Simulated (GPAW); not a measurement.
An input for GPAW 26.7.0 (Si2WN4 (MoSi2N4-type monolayer)):

```python
import json
import numpy as np
from gpaw.mpi import world
from gpaw.response.g0w0 import G0W0

gw = G0W0('full.gpw',
    filename='gw',
    kpts=[0, 6],
    bands=(19, 23),
    ecut=24,
    nbands=34,
    truncation='2D',
    integrate_gamma='sphere',
    q0_correction=True,
    frequencies={'type': 'nonlinear', 'domega0': 0.15, 'omega2': 15.0},
    eta=0.1,
    nblocksmax=True)
gw.calculate()
res = {mode: {k: v for k, v in r.items() if k != 'sigma_eskwn'}
       for mode, r in gw.all_results.items()}

if world.rank == 0:
    with open('result.json', 'w') as f:
        json.dump(res, f, default=lambda x: x.tolist())
```

```sh
mpirun -n 4 gpaw python run.py
```

The stored states that it reads are on a 9×9×1 mesh. The cell holds 7 atoms: 1 W, 4 N and 2 Si. Its edges and angles: a = 2.872 Å, b = 2.872 Å, c = 18.000 Å, α = 90.0°, β = 90.0°, γ = 120.0°. Vacuum lies along c.

Q: Estimate wall time and host memory on 4 MPI ranks of Arm Neoverse V2, shared host.

It took 64 s; on shared hardware allow 32 s to 2.1 min. Peak host memory was 2.5 GiB.

The screening grows as filled bands × empty bands × pairs of k points, times the square of the screening basis for the matrix.

[Paths, hosts, dates, memory and timing lines, banners, echoed tables and standing remarks are left out of the program output.]

[Logs are printed without paths, hosts, clocks, repeated set-up lines and the standing remarks that a program may print on its own settings, such as how far it seeks lower states.]

[Runs of the session that timed out or met a known fault of the program may be left out.]

[Hosts, paths, dates, database ids (printed as entryN), source tags and the programs' standing remarks are cut or masked in the printed files.]
